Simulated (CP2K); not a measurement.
# NEXAFS of nitrogen trifluoride from linear-response TDDFT, part 3 of 3

Aim: the absorption lines of gas-phase nitrogen trifluoride (F K and N K edges), atom by atom, and how they depend on functional, basis and the core-level correction.

CP2K 2026.2; core excitations of nitrogen trifluoride by linear-response TDDFT with core-valence separation.

So far. Step 8 (Another functional, N K edge): Against PBEh(45%) in aug-cc-pVTZ, the leading line moves by +4.19 eV, to 404.96 eV; the strength of N2's goes from 0.0991 to 0.1078. Step 9 (Another basis, F K edge): Against PBEh(45%) in aug-cc-pVTZ, the leading line moves by -0.42 eV, to 679.38 eV. The next line of F1 over the strength cut lies 4.63 eV higher, against 4.42.

### Step 10. GW2X on another functional, N K edge

Level of this step: core excitations by linear-response TDDFT with core-valence separation, all-electron GAPW, PBEh(60%), GW2X correction of the core level (CP2K).

Changed: functional from PBEh(45%) to PBEh(60%) and GW2X switched on. The orbitals of the earlier run with this functional and basis are copied in, so most of the SCF is skipped.

File run.inp:

```
&GLOBAL
  PROJECT mol
  RUN_TYPE ENERGY
  PRINT_LEVEL LOW
  PREFERRED_DIAG_LIBRARY SCALAPACK
&END GLOBAL
&FORCE_EVAL
  &DFT
    BASIS_SET_FILE_NAME EMSL_BASIS_SETS
    POTENTIAL_FILE_NAME POTENTIAL
    AUTO_BASIS RI_XAS MEDIUM
    CHARGE 0
    &MGRID
      CUTOFF 300
      REL_CUTOFF 50
      NGRIDS 5
    &END MGRID
    &QS
      METHOD GAPW
    &END QS
    &POISSON
      PERIODIC NONE
      PSOLVER WAVELET
    &END POISSON
    &SCF
      SCF_GUESS RESTART
      EPS_SCF 1.0E-07
      MAX_SCF 60
    &END SCF
    &XC
      &XC_FUNCTIONAL
        &HYB_GGA_XC_PBEH
          _BETA 0.60
        &END HYB_GGA_XC_PBEH
      &END XC_FUNCTIONAL
      &HF
        FRACTION 0.6
        &MEMORY
          MAX_MEMORY 3000
        &END MEMORY
      &END HF
    &END XC
    &XAS_TDP
      &DONOR_STATES
        DEFINE_EXCITED BY_INDEX
        ATOM_LIST 2
        STATE_TYPES 1s
        N_SEARCH 4
        LOCALIZE
      &END DONOR_STATES
      TAMM_DANCOFF T
      N_EXCITED 30
      GRID N 150 200
      &KERNEL
        RI_REGION 3
        &XC_FUNCTIONAL
          &HYB_GGA_XC_PBEH
            _BETA 0.60
          &END HYB_GGA_XC_PBEH
        &END XC_FUNCTIONAL
        &EXACT_EXCHANGE
          FRACTION 0.6
        &END EXACT_EXCHANGE
      &END KERNEL
      &GW2X
      &END GW2X
    &END XAS_TDP
    &LOCALIZE
    &END LOCALIZE
  &END DFT
  &SUBSYS
    &CELL
      ABC 11 11 11
      PERIODIC NONE
    &END CELL
    &TOPOLOGY
      &CENTER_COORDINATES
      &END CENTER_COORDINATES
    &END TOPOLOGY
    &COORD
      F     1.236206   -0.266690   -0.214932
      N     0.021492   -0.006248    0.469178
      F    -0.398795    1.200628   -0.125676
      F    -0.858903   -0.927690   -0.128569
    &END COORD
    &KIND F
      BASIS_SET aug-cc-pVTZ
      POTENTIAL ALL
    &END KIND
    &KIND N
      BASIS_SET aug-cc-pVTZ
      POTENTIAL ALL
    &END KIND
  &END SUBSYS
&END FORCE_EVAL
```

The run is started by

```bash
> OMP_NUM_THREADS=2 cp2k.psmp -i run.inp -o run.out
```

Numbers of over 12 decimals in the logs are rounded to 6 here.

Output:

```text
 [... SCF ...]
 Total energy:                                              -353.860066
 [...]
  # Start of calculations for donor state of type 1s for atom   2 of kind N
    The following localized MO(s) have been associated with the donor state(s)
    based on the overlap with the components of a minimal STO basis:
                                             Spin   MO index     overlap(sum)
                                                1          4          0.99735
[...]
7                       -0.001300
      Final GW2X shift for this donor MO (eV):  -0.493545
    Calculations done:
    First singlet XAS excitation energy (eV):                404.469474
    Ionization potentials for XPS (GW2X):                    415.464721
  !===========================================================================!
  !     End of TDDFPT driven X-rays absorption spectroscopy calculations      !
  !===========================================================================!
 ENERGY| Total FORCE_EVAL ( QS ) energy [hartree]           -352.660029
```

The job ended after 21 s (2 threads of Arm Neoverse V1, shared host; peak memory 2 GiB).

The closing ENERGY line (-352.660 Ha) differs from the SCF total energy (-353.860 Ha); it is printed after the GW2X step and isn't used here.

Against PBEh(45%) in aug-cc-pVTZ, the leading line moves by +3.70 eV, to 404.47 eV.

```tsv
atom	GW2X shift (eV)	core ionisation energy (eV)	leading line (eV)	term value (eV)
N2	-0.49	415.46	404.47	10.99
```

### Step 11. Another basis, F K edge

Changed: basis from aug-cc-pVTZ to aug-pc-1.

File run.inp:

```
&GLOBAL
  PROJECT mol
  RUN_TYPE ENERGY
  PRINT_LEVEL LOW
  PREFERRED_DIAG_LIBRARY SCALAPACK
&END GLOBAL
&FORCE_EVAL
  &DFT
    BASIS_SET_FILE_NAME EMSL_BASIS_SETS
    POTENTIAL_FILE_NAME POTENTIAL
    AUTO_BASIS RI_XAS MEDIUM
    CHARGE 0
    &MGRID
      CUTOFF 300
      REL_CUTOFF 50
      NGRIDS 5
    &END MGRID
    &QS
      METHOD GAPW
    &END QS
    &POISSON
      PERIODIC NONE
      PSOLVER WAVELET
    &END POISSON
    &SCF
      SCF_GUESS ATOMIC
      EPS_SCF 1.0E-07
      MAX_SCF 60
    &END SCF
    &XC
      &XC_FUNCTIONAL
        &HYB_GGA_XC_PBEH
          _BETA 0.45
        &END HYB_GGA_XC_PBEH
      &END XC_FUNCTIONAL
      &HF
        FRACTION 0.45
        &MEMORY
          MAX_MEMORY 3000
        &END MEMORY
      &END HF
    &END XC
    &XAS_TDP
      &DONOR_STATES
        DEFINE_EXCITED BY_INDEX
        ATOM_LIST 1
        STATE_TYPES 1s
        N_SEARCH 4
        LOCALIZE
      &END DONOR_STATES
      TAMM_DANCOFF T
      N_EXCITED 30
      GRID F 150 200
      &KERNEL
        RI_REGION 3
        &XC_FUNCTIONAL
          &HYB_GGA_XC_PBEH
            _BETA 0.45
          &END HYB_GGA_XC_PBEH
        &END XC_FUNCTIONAL
        &EXACT_EXCHANGE
          FRACTION 0.45
        &END EXACT_EXCHANGE
      &END KERNEL
    &END XAS_TDP
    &LOCALIZE
    &END LOCALIZE
  &END DFT
  &SUBSYS
    &CELL
      ABC 11 11 11
      PERIODIC NONE
    &END CELL
    &TOPOLOGY
      &CENTER_COORDINATES
      &END CENTER_COORDINATES
    &END TOPOLOGY
    &COORD
      F     1.236206   -0.266690   -0.214932
      N     0.021492   -0.006248    0.469178
      F    -0.398795    1.200628   -0.125676
      F    -0.858903   -0.927690   -0.128569
    &END COORD
    &KIND F
      BASIS_SET aug-pc-1
      POTENTIAL ALL
    &END KIND
    &KIND N
      BASIS_SET aug-pc-1
      POTENTIAL ALL
    &END KIND
  &END SUBSYS
&END FORCE_EVAL
```

Output:

```text
 [... SCF ...]
 Total energy:                                              -353.664650
 [...]
  # Start of calculations for donor state of type 1s for atom   1 of kind F
    The following localized MO(s) have been associated with the donor state(s)
    based on the overlap with the components of a minimal STO basis:
                                             Spin   MO index     overlap(sum)
                                                1          3          0.99839
    The next best overlap for spin 1 is 0.00000 for MO with index    1
    Mulliken population analysis retricted to the associated MO(s) yields:
                                                  Spin  MO index     charge
                                                     1         3      0.999
    Calculations done:
    First singlet XAS excitation energy (eV):                679.313718
  !===========================================================================!
  !     End of TDDFPT driven X-rays absorption spectroscopy calculations      !
  !===========================================================================!
 ENERGY| Total FORCE_EVAL ( QS ) energy [hartree]           -353.664650
```

Run time: 24 s. Hardware: 2 threads; peak memory 1.1 GiB.

Against PBEh(45%) in aug-cc-pVTZ, the leading line moves by -0.49 eV, to 679.31 eV. The next line of F1 over the strength cut lies 4.49 eV higher, against 4.42.

```tsv
atom	energy (eV)	states	strength, one atom
F1 (bonded to N), 3 alike	679.31	1	0.0567
	683.80	1	0.0067
	684.13	1	0.0048
	686.12	1	0.0024
```

### Step 12. The F K edge level by level

```tsv
level	exact exchange (%)	F1 (eV)
PBEh(45%)	45	679.80
BHandHLYP	50	682.43
PBEh(45%) + GW2X	45	683.76
```

Leading lines.

### Step 13. The N K edge level by level

```tsv
level	exact exchange (%)	N2 (eV)
PBEh(45%)	45	400.77
PBEh(60%)	60	404.96
PBEh(45%) + GW2X	45	405.59
PBEh(60%) + GW2X	60	404.47
```

Leading lines.

### Step 14. What came out

```yaml
f_1s_ionisation_energy_pbeh_45_gw2x: F1 691.65 eV
n_1s_ionisation_energy_pbeh_45_gw2x: N2 413.98 eV
f_k_edge_leading_lines_pbeh_45_gw2x: F1 683.76 eV
n_k_edge_leading_lines_pbeh_45_gw2x: N2 405.59 eV
```

In words: At the F K edge the leading line of F1 moves from 679.8 eV (PBEh(45%)) to 682.4 eV (BHandHLYP); with GW2X it lies at 683.8 eV (PBEh(45%)). With GW2X the ionisation energy of N2 follows the functional less (413.98 and 415.46 eV) than the term value does (8.39 and 10.99 eV). At the N K edge the leading line of N2 moves from 400.8 eV (PBEh(45%)) to 405.0 eV (PBEh(60%)); with GW2X it lies at 405.6 eV (PBEh(45%)) and 404.5 eV (PBEh(60%)). Lines are vertical, at one geometry, with no vibrational structure. GW2X ionisation energies and lines can be off by 1 to 2 eV either way, and a good line position may hide errors that cancel. These values hold no scalar relativity, about 0.7 eV for F 1s. Rydberg lines, and the discretised continuum above threshold, depend on the basis and the box.

[Banner, clock and machine lines of the logs are left out without a mark of their own.]

[Logs are printed without paths, hosts, clocks, repeated set-up lines and the standing remarks that a program may print on its own settings, such as how far it seeks lower states.]

[Hosts, paths, dates, database ids (printed as entryN), source tags and the programs' standing remarks are cut or masked in the printed files.]
